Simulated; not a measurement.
## 1T-MnSe2 monolayer in a perpendicular field

Aim: how the 1T-MnSe2 monolayer screens a field along its normal, and what the field does to its bands. A positive field points along +c.

Main program and level: unnamed code; plane-wave DFT, PBE-D3(BJ), built-in PAW.

## 1. The structure

The cell holds 3 atoms: 2 Se and 1 Mn. Cell: a = 3.490 Å, b = 3.490 Å, c = 36.761 Å, α = 90.0°, β = 90.0°, γ = 120.0°. Vacuum lies along c.

## 2. Relaxing the slab

The starting cell is a guess, so the in-plane lattice and the atoms are relaxed first, with the slab cut off from its images along the normal.

input.yaml

```yaml
crystal:
  lattice:
    - [3.49, 0.0, 0.0]
    - [-1.745, 3.0224286592, 0.0]
    - [0.0, 0.0, 36.7606346602]
  atoms:
    - { symbol: Se, position: [0.6666666667, 0.3333333333, 0.46109106] }
    - { symbol: Mn, position: [0.0, 0.0, 0.5], spin: 4.0 }
    - { symbol: Se, position: [0.3333333333, 0.6666666667, 0.53890894] }
  periodic: [true, true, false]
magnetization:
  spin_polarized: true
kpoints:
  mp_grid: { grid: [12, 12, 1] }
hamiltonian:
  xc: pbe
  dispersion: d3bj
scf:
  occupations: { method: fermi_dirac, width: 0.05 }
  convergence: { dr2_threshold: 1.0e-09 }
relax:
  f_tol: 0.004
  max_steps: 90
  cell: {}
output:
  write_potential: true
  write_density: true
  volumetric_format: npy
```

Run with:

```sh
$ dft run input.yaml --threads 4 --pin off --max-ram 6144MiB --backend cpu --events-out ev --progress --plain --runs-dir out
```

Numbers of over 12 decimals in the logs are rounded to 6 here.

Output:

```text
Warning: relax.cell: scf.convergence.dr2_threshold = 1e-9 eV is looser than the 1.81382946542e-10 eV advised for a relaxation that steers and ends on the stress (1e-10 eV for each atom of the cell: 3, times the square of relax.cell.stress_2d_tol = 0.05 N/m over 12.9 Å (the atoms' height at the walk's start and 5 Å past either face), 3.888e-2 GPa, over a crystal's default 0.05). What an SCF threshold leaves in a stress goes as its square root, and in the free energy as the threshold itself, and one threshold admits the most on a small cell: [figures from the program's tests cut] Set scf.convergence.dr2_threshold to 1.81382946542e-10 eV or tighter. [rest of the remark cut]
Engine: dft, x86_64-unknown-linux-gnu
Pseudopotentials: kind: paw
Pseudopotential: Se, paw, valence charge 16, recommended cutoff 420 eV (normal), Se.paw
Pseudopotential: Mn, paw, valence charge 15, recommended cutoff 420 eV (normal), Mn.paw
Functional definition: PBE
  parameter kappa = 0.804
  parameter beta = 0.066725
  exchange = pbe_x(kappa = kappa, mu = beta*pi^2/3)
  correlation = pbe_c(beta = beta)
Crystal: 3 atoms, lattice volume = 387.761 Å³
Basis set: ecut = 420 eV, 7569 PW (Γ), exchange–correlation on 48×48×500 points (8 copies of the dense FFT grid, shifted against one another)
Bands: 31, of which v1, the nominal top of the filled ones, is band 24 counted from 1 (23 counted from 0)
Symmetry: 12 space group operations
Space group: P-3m1 (ITA 164), of the structure as read, at distance tolerance 7.3e-5 Å
Magnetic group: BNS 164.85 (UNI 1315), of the structure as read, at distance tolerance 7.3e-5 Å
k-points: 19 of 144
Non-local potential: Se, projectors of the file, l = 0: 2, l = 1: 2, l = 2: 3, l = 3: 1
Non-local potential: Mn, projectors of the file, l = 0: 3, l = 1: 2, l = 2: 3, l = 3: 1
PAW form: soft (Blöchl's): semilocal exchange-correlation on the pseudo side does not see the compensation charge
PAW one-centre angular grid: Se, 590 points (default); XC on 64 Gauss nodes
PAW one-centre angular grid: Mn, 590 points (default); XC on 64 Gauss nodes
Initial density: superposition of atomic densities (neutral atoms: chi_scale 0, normalization atom)
Starting moments: Σ|m| = 4 μB on 1 of 3 sites
Initial wavefunctions: pseudopotential atomic-orbital guess
Functional: x = pbe(κ = 0.804, μ = 0.219515), c = pbe(β = 0.066725)
iter 1 solved again at ethr=1.87e-3 eV; its pass at ethr=3.10e-3 eV (dr2=8.79e-1 eV) is discarded
SCF iter   1: F=—  HF=-14838.940277 eV  |F-HF|=—  |Δ(HF+E_count)|=         —  Δρ=1.45e-2 (↑1.45e-2 ↓8.39e-3)  dr2=8.96e-1  dr2_m=2.89e-1  M=3.023 μB ∫|m|=3.912 μB  β_m=0.30  ethr=1.87e-3  ⟨swp⟩=2.0  Hψ=9914  notcnv=0
Mixer restart at iter 1: flushing history
preconditioner: auto → LDOS  [metal: Δε(μ)=0.087 eV  Ē_g=9.684 eV  σ=0.050 eV  W_gap=0.41  n_scr=22 (ndim 8)  ℏωp=8.2 eV  f_vac=0.813  D(μ)=0.45/eV (n_scr^D=4)]
spin=Collinear: LDOS preconditioning applied to the charge; magnetization (m = ρ↑ − ρ↓) channel mixes plain (no charge-response kernel on spin).
SCF iter   2: F=—  HF=-14838.792440 eV  |F-HF|=—  |Δ(HF+E_count)|=   1.48e-1  Δρ=8.13e-3 (↑8.13e-3 ↓6.13e-3)  dr2=1.72e-1  dr2_m=1.35e-1  M=3.024 μB ∫|m|=3.879 μB  β_m=0.47  ethr=1.87e-3  ⟨swp⟩=3.9  Hψ=2495  notcnv=0  defer=20
SCF iter   3: F=—  HF=-14839.045262 eV  |F-HF|=—  |Δ(HF+E_count)|=         —  Δρ=7.92e-3 (↑7.28e-3 ↓7.92e-3)  dr2=3.98e-2  dr2_m=2.00e-1  M=2.866 μB ∫|m|=3.434 μB  β_m=0.47  ethr=3.67e-4  ⟨swp⟩=4.4  Hψ=2269  notcnv=0  defer=40
SCF iter   4: F=—  HF=-14839.130558 eV  |F-HF|=—  |Δ(HF+E_count)|=   8.53e-2  Δρ=5.12e-3 (↑5.12e-3 ↓3.57e-3)  dr2=6.44e-3  dr2_m=6.63e-2  M=2.870 μB ∫|m|=3.368 μB  β_m=0.66  ethr=8.47e-5  ⟨swp⟩=4.0  Hψ=2737  notcnv=0  defer=54
SCF iter   5: F=—  HF=-14839.133563 eV  |F-HF|=—  |Δ(HF+E_count)|=   3.01e-3  Δρ=1.45e-3 (↑7.36e-4 ↓1.45e-3)  dr2=1.43e-2  dr2_m=3.44e-3  M=2.855 μB ∫|m|=3.288 μB  β_m=0.66  ethr=1.37e-5  ⟨swp⟩=3.1  Hψ=2836  notcnv=0  defer=58
SCF iter   6: F=—  HF=-14839.132907 eV  |F-HF|=—  |Δ(HF+E_count)|=   6.56e-4  Δρ=4.28e-4 (↑2.94e-4 ↓4.28e-4)  dr2=8.80e-4  dr2_m=3.40e-4  M=2.853 μB ∫|m|=3.268 μB  β_m=0.71  ethr=1.37e-5  ⟨swp⟩=3.6  Hψ=2430  notcnv=0  defer=58
SCF iter   7: F=—  HF=-14839.134157 eV  |F-HF|=—  |Δ(HF+E_count)|=   1.25e-3  Δρ=1.13e-4 (↑4.11e-5 ↓1.13e-4)  dr2=7.52e-5  dr2_m=1.62e-5  M=2.850 μB ∫|m|=3.257 μB  β_m=0.75  ethr=1.87e-6  ⟨swp⟩=2.9  Hψ=2011  notcnv=0  defer=54
SCF iter   8: F=—  HF=-14839.134223 eV  |F-HF|=—  |Δ(HF+E_count)|=   6.57e-5  Δρ=2.12e-5 (↑1.22e-5 ↓2.12e-5)  dr2=1.13e-6  dr2_m=6.74e-7  M=2.849 μB ∫|m|=3.255 μB  β_m=0.80  ethr=1.60e-7  ⟨swp⟩=3.1  Hψ=2108  notcnv=0  defer=52
SCF iter   9: F=—  HF=-14839.134225 eV  |F-HF|=—  |Δ(HF+E_count)|=   2.72e-6  Δρ=5.98e-6 (↑5.98e-6 ↓5.21e-6)  dr2=3.55e-7  dr2_m=2.50e-8  M=2.849 μB ∫|m|=3.255 μB  β_m=0.71  ethr=2.40e-9  ⟨swp⟩=3.6  Hψ=2620  notcnv=0  defer=52
SCF iter  10: F=—  HF=-14839.134225 eV  |F-HF|=—  |Δ(HF+E_count)|=   1.07e-8  Δρ=1.99e-6 (↑9.51e-7 ↓1.99e-6)  dr2=2.28e-8  dr2_m=5.60e-9  M=2.849 μB ∫|m|=3.255 μB  β_m=0.71  ethr=7.56e-10  ⟨swp⟩=3.7  Hψ=2565  notcnv=0  defer=52
SCF iter  11: F=—  HF=-14839.134225 eV  |F-HF|=—  |Δ(HF+E_count)|=   8.40e-8  Δρ=3.89e-7 (↑3.89e-7 ↓3.76e-7)  dr2=4.24e-10  dr2_m=3.45e-10  M=2.848 μB ∫|m|=3.255 μB  β_m=0.82  ethr=4.85e-11  ⟨swp⟩=3.4  Hψ=2450  notcnv=0  defer=52
SCF iter  12: F=-14839.134225 eV  HF=-14839.134225 eV  |F-HF|=3.29e-9  |Δ(HF+E_count)|=   2.37e-8  Δρ=1.09e-7 (↑8.23e-8 ↓1.09e-7)  dr2=7.29e-11  dr2_m=1.92e-11  M=2.848 μB ∫|m|=3.255 μB  ethr=1.00e-12  ⟨swp⟩=7.9  Hψ=7771  notcnv=0
SCF 1 converged in 12 iterations: F = -14839.134225 eV  dr2 = 7.29e-11
  greatest PAW one-centre occupation: 1.001 electrons in one spin orbital (limit 2), on the Mn atom at site 1 (counted from 0), in its partial waves of l = 1
relax step   1: F+E_penalty+E_count = -14839.13422539 eV  Δ(F+E_penalty+E_count) = +0.000e0 eV  max|allowed force component| = 7.997e-2 eV/Å  Δτ_max = 0.0000 Å  P = -1.090 N/m  Ω = 387.761 Å³  fix = [c, alpha, beta]  reactions: c -0.000 N/m  (12 SCF iters, accepted)
Crystal: 3 atoms, lattice volume = 381.997 Å³
Basis set: ecut = 420 eV, 7449 PW (Γ), exchange–correlation on 48×48×500 points (8 copies of the dense FFT grid, shifted against one another)
Initial density: handed on by an earlier stage of this run
Starting moments: Σ|m| = 4 μB on 1 of 3 sites; this step starts from the density that it was given
Initial wavefunctions: those handed on with the density
iter 1 solved again at ethr=1.66e-6 eV; its pass at ethr=3.10e-3 eV (dr2=7.82e-4 eV) is discarded
[...]
relax step   4: F+E_penalty+E_count = -14839.14794020 eV  Δ(F+E_penalty+E_count) = -1.367e-3 eV  max|allowed force component| = 1.045e-1 eV/Å  Δτ_max = 0.0282 Å  P = +0.306 N/m  Ω = 369.435 Å³  energy of the carried Pulay correction = +4.284e-4 eV  fix = [c, alpha, beta]  reactions: c +0.000 N/m  (9 SCF iters, accepted)
[...]
relax step   5: F+E_penalty+E_count = -14839.14897000 eV  Δ(F+E_penalty+E_count) = -1.030e-3 eV  max|allowed force component| = 2.217e-5 eV/Å  Δτ_max = 0.0084 Å  P = +0.004 N/m  Ω = 370.101 Å³  energy of the carried Pulay correction = +4.125e-4 eV  fix = [c, alpha, beta]  reactions: c +0.000 N/m  (8 SCF iters, accepted)
Initial wavefunctions: pseudopotential atomic-orbital guess (no wavefunctions were taken with the density)
iter 1 solved again at ethr=8.45e-7 eV; its pass at ethr=3.10e-3 eV (dr2=3.97e-4 eV) is discarded
SCF iter   1: F=—  HF=-14839.148637 eV  |F-HF|=—  |Δ(HF+E_count)|=         —  Δρ=1.48e-5 (↑1.09e-5 ↓1.48e-5)  dr2=1.28e-6  dr2_m=1.55e-7  M=2.685 μB ∫|m|=3.075 μB  β_m=0.65  ethr=8.45e-7  ⟨swp⟩=5.2  Hψ=11374  notcnv=0
preconditioner: auto → LDOS  [metal: Δε(μ)=0.148 eV  Ē_g=9.177 eV  σ=0.050 eV  W_gap=0.48  n_scr=16 (ndim 8)  ℏωp=8.4 eV  f_vac=0.815  D(μ)=1.37/eV (n_scr^D=8)]
spin=Collinear: LDOS preconditioning applied to the charge; magnetization (m = ρ↑ − ρ↓) channel mixes plain (no charge-response kernel on spin).
SCF iter   2: F=—  HF=-14839.148551 eV  |F-HF|=—  |Δ(HF+E_count)|=   8.56e-5  Δρ=1.19e-5 (↑1.19e-5 ↓5.60e-6)  dr2=6.66e-7  dr2_m=8.00e-8  M=2.685 μB ∫|m|=3.075 μB  β_m=0.53  ethr=2.71e-9  ⟨swp⟩=4.0  Hψ=2678  notcnv=0
SCF iter   3: F=—  HF=-14839.148551 eV  |F-HF|=—  |Δ(HF+E_count)|=   1.05e-7  Δρ=2.94e-6 (↑2.94e-6 ↓2.45e-6)  dr2=4.66e-8  dr2_m=1.18e-8  M=2.685 μB ∫|m|=3.075 μB  β_m=0.56  ethr=1.42e-9  ⟨swp⟩=3.5  Hψ=2368  notcnv=0
SCF iter   4: F=—  HF=-14839.148551 eV  |F-HF|=—  |Δ(HF+E_count)|=   2.63e-7  Δρ=1.57e-6 (↑1.57e-6 ↓8.69e-7)  dr2=4.85e-9  dr2_m=3.49e-9  M=2.685 μB ∫|m|=3.075 μB  β_m=0.62  ethr=9.91e-11  ⟨swp⟩=3.1  Hψ=2272  notcnv=0
SCF iter   5: F=—  HF=-14839.148551 eV  |F-HF|=—  |Δ(HF+E_count)|=   1.27e-7  Δρ=3.77e-7 (↑2.41e-7 ↓3.77e-7)  dr2=6.74e-10  dr2_m=1.03e-10  M=2.685 μB ∫|m|=3.075 μB  β_m=0.63  ethr=1.03e-11  ⟨swp⟩=3.4  Hψ=2621  notcnv=0
iter 6 met the thresholds in force, and the SCF goes on: an eigenvalue changes by 2.94 meV, over its tolerance of 0.05 meV (output.eigenvalues, Limitations)
SCF iter   6: F=-14839.148551 eV  HF=-14839.148551 eV  |F-HF|=8.02e-10  |Δ(HF+E_count)|=   2.16e-8  Δρ=4.67e-8 (↑3.70e-8 ↓4.67e-8)  dr2=4.07e-12  dr2_m=4.52e-12  M=2.685 μB ∫|m|=3.075 μB  β_m=0.64  ethr=1.43e-12  ⟨swp⟩=11.9  Hψ=8881  notcnv=0
iter 7 met the thresholds in force, and the SCF goes on: an eigenvalue changes by 0.29 meV, over its tolerance of 0.05 meV (output.eigenvalues, Limitations)
SCF iter   7: F=-14839.148551 eV  HF=-14839.148551 eV  |F-HF|=0.00e0  |Δ(HF+E_count)|=  8.26e-10  Δρ=3.57e-8 (↑1.79e-8 ↓3.57e-8)  dr2=8.67e-12  dr2_m=9.14e-13  M=2.685 μB ∫|m|=3.075 μB  β_m=1.00  ethr=1.00e-12  ⟨swp⟩=7.2  Hψ=5872  notcnv=0
Mixer restart at iter 7: flushing history
SCF iter   8: F=-14839.148551 eV  HF=-14839.148551 eV  |F-HF|=5.82e-11  |Δ(HF+E_count)|=  2.18e-11  Δρ=6.31e-9 (↑3.80e-9 ↓6.31e-9)  dr2=4.46e-13  dr2_m=3.24e-14  M=2.685 μB ∫|m|=3.075 μB  ethr=1.00e-12  ⟨swp⟩=5.8  Hψ=5515  notcnv=0
SCF 6 converged in 8 iterations: F = -14839.148551 eV  dr2 = 4.46e-13
relax step   6: F+E_penalty+E_count = -14839.14855135 eV  Δ(F+E_penalty+E_count) = +4.187e-4 eV  max|allowed force component| = 5.659e-5 eV/Å  Δτ_max = 0.0000 Å  P = +0.005 N/m  Ω = 370.101 Å³  fix = [c, alpha, beta]  reactions: c +0.000 N/m  stress off target by 4.58e-3 N/m on what of the cell is left free  SCF on the basis re-selected at this cell (its energy is not comparable with the rows above)  (8 SCF iters)
basis re-selected at this cell: Δ(F+E_penalty+E_count) = +4.187e-4 eV, ΔP = +0.001 N/m vs the last step (what re-selecting the basis moved, of the pressure what is left beyond the Pulay correction that the steps carried, after the strain that the cell walked since its last selection, with what the two solves' SCF thresholds leave and, on support functions, any second-order correction that the steps lacked; it is no m [...]
WARN: The output density's exchange-correlation potential varies sharply where the density is thin. Do not read a vacuum level from v_tot or v_xc, or from such a field of the output density. On a cell that repeats whose density bears no net charge and no dipole along the vacuum's axis use v_es (v_loc + v_h of the components); under efield.dipole_correction with no amplitude use v_es + v_field, which holds any externa [...]
SCF converged after 8 iterations
an eigenvalue changed by more than its tolerance at an iteration that met the thresholds in force, so the SCF went on 2 times, its first undamped step at iteration 7: the last check found none over its tolerance
Magnetization: 2.6849 μB (24.8424 up, 22.1576 down)
Absolute magnetization: 3.0674 μB (∫|ρ↑−ρ↓|, with the PAW one-centre terms)
Spin contamination: 0.1364 ħ² per cell (⟨S²⟩ above its minimum at these occupations)
Per-site moments (μB) at R_I (Å): [(-0.061283, 1.010897), (2.675954, 1.010897), (-0.061283, 1.010897)]
Free energy (F): -14839.148551 eV
Harris-Foulkes:  -14839.148551 eV  (|F-HF|=5.82e-11)
Internal energy: -14839.137539 eV  (E = F + TS)
E sigma→0 (E₀):  -14839.143045 eV
Entropy (-TS):   -0.011012 eV (-3.671 meV/atom)
Fermi energy:    -4.992943 eV
--- Per-component energies (eV) ---
  E_band       = -1739.500826
  E_kinetic    = 540.433281
  E_local      = -159633.416671  (includes V_loc(G=0)·N_el)
  E_nonlocal   = -948.052282
  E_hartree    = 79252.318074
  E_xc         = -321.856913
  E_vxc        = -341.510782  (∫ρ·V_xc dr)
  E_paw        = -5123.339649  (= ΣΔE_a)
  E_vpaw       = 138.410691  (= ΣTr[D̂ρ^β])
  E_aug_tail   = -0.001126  (compensation charges beyond the density's cutoff)
  E_ewald      = 71395.511505
  E_disp       = -0.733758  (pairwise vdW)
  E_smearing   = -0.011012  (= −TS)
  E_closure    = -0.000000  (closes the sum)
  Σ components = -14839.148551   (vs F -14839.148551, Δ=0.00e0)
--- Forces (eV/Å), atoms counted from 1 ---
  atom   1  Se    -0.00000000    -0.00000000    -0.00005659
  atom   2  Mn     0.00000000     0.00000000     0.00000000
  atom   3  Se    -0.00000000     0.00000000     0.00005659
  max |Σ_I F_I| component: 2.31e-18 eV/Å
--- 2D stress c σ (N/m, compression-positive) ---
        0.004583       0.000000       0.000000
        0.000000       0.004583       0.000000
        0.000000       0.000000       0.000000
  P = ½ c Tr σ = 0.0046 N/m
--- Band table (eV; the first three rows and the last of 38) ---
  k-point 0 ↑: bands = [... 20 lower, -7.5574, -7.0388, -6.6874, -4.5219, -4.5219, -2.8474, -2.8474, -0.7732, ... 3 higher]
  k-point 1 ↑: bands = [... 20 lower, -7.6107, -7.0942, -6.5140, -4.9425, -4.6019, -3.3545, -2.9382, -0.6049, ... 3 higher]
  k-point 2 ↑: bands = [... 20 lower, -7.7310, -7.2473, -6.2347, -5.6770, -4.8619, -4.2101, -3.1107, -0.2083, ... 3 higher]
  k-point 18 ↓: bands = [... 20 lower, -7.6034, -7.6034, -4.2406, -3.9549, -3.9549, -3.1466, -3.1466, 1.2487, ... 3 higher]
  the weakly bound empty levels are not read free of the cell's end (no_gap_told)
--- Relaxed structure (5 steps of the walk, 5 accepted, 1 SCFs on fresh bases) ---
  F+E_penalty+E_count = -14839.14855135 eV   max|allowed force component| = 5.659e-5 eV/Å   (the final SCF, on the basis selected at the relaxed cell)
  cell:  # Å, volume = 370.1012 Å³
    - [3.409600, 0, 0]
    - [-1.704800, 2.952800, 0]
    - [0, 0, 36.7606346602]
  atoms:
    - { symbol: Se, position: [0.666667, 0.333333, 0.460293] }
    - { symbol: Mn, position: [0, 0, 0.500000] }
    - { symbol: Se, position: [0.333333, 0.666667, 0.539707] }
```

Wall time 33 s (4 threads of Intel Xeon 6975P-C (Granite Rapids), shared host); peak memory 1.1 GiB.

The steps of the relaxation:

```csv
step,energy less that of the first step (eV),largest force component (eV/Å),volume (Å³)
1,0.0000,0.0800,387.76
2,-0.0080,0.0194,382.00
3,-0.0123,0.1416,367.08
4,-0.0137,0.1045,369.44
5,-0.0147,0.0000,370.10
6*,-0.0143,0.0001,370.10
```

Relaxation steps marked * repeat the geometry before them on a plane-wave basis chosen anew for their cell, so energy and pressure can jump there.

Forces are held to the 12 operations that the run works with; a distortion that breaks them can't arise in this run.

```csv
cell as run,before,after,change
a (Å),3.490,3.410,-2.3 %
b (Å),3.490,3.410,-2.3 %
```

The atoms that moved most (Å, along periodic axes as changes of fractional coordinates times the final cell, across vacuum about the mean position):

```csv
atom,dx,dy,dz,length
Se1,0.000,0.000,-0.029,0.029
Se3,0.000,0.000,0.029,0.029
```

Final coordinates:

```cif
data_structure
_symmetry_space_group_name_H-M 'P 1'
_symmetry_Int_Tables_number 1
_cell_length_a 3.4096
_cell_length_b 3.4096
_cell_length_c 36.7606
_cell_angle_alpha 90.000
_cell_angle_beta 90.000
_cell_angle_gamma 120.000
_cell_volume 370.10
loop_
_atom_site_label
_atom_site_type_symbol
_atom_site_fract_x
_atom_site_fract_y
_atom_site_fract_z
_atom_site_occupancy
Se1 Se 0.66667 0.33333 0.46029 1
Mn2 Mn 0.00000 0.00000 0.50000 1
Se3 Se 0.33333 0.66667 0.53971 1
```

Numbers from this step:

* energy at zero smearing: -14839.1430 eV
* total moment: 2.685 μB
* site moments: -0.06128, 2.676, -0.06128 μB

Site moment by atom:

```csv
atom,site moment (μB)
Se1,-0.06
Mn2,2.68
Se3,-0.06
```

The lattice constant a goes from 3.490 to 3.410 Å.

[end of part 1 of 3]

[Logs are printed without paths, hosts, clocks, repeated set-up lines and the standing remarks that a program may print on its own settings, such as how far it seeks lower states.]

[Hosts, paths, dates, database ids (printed as entryN), source tags and the programs' standing remarks are cut or masked in the printed files.]

[Maps of the electrostatic potential energy from the program leave out the sawtooth potential of an applied field or a dipole correction, so their vacuum need not be flat; planar profiles and work functions include it.]
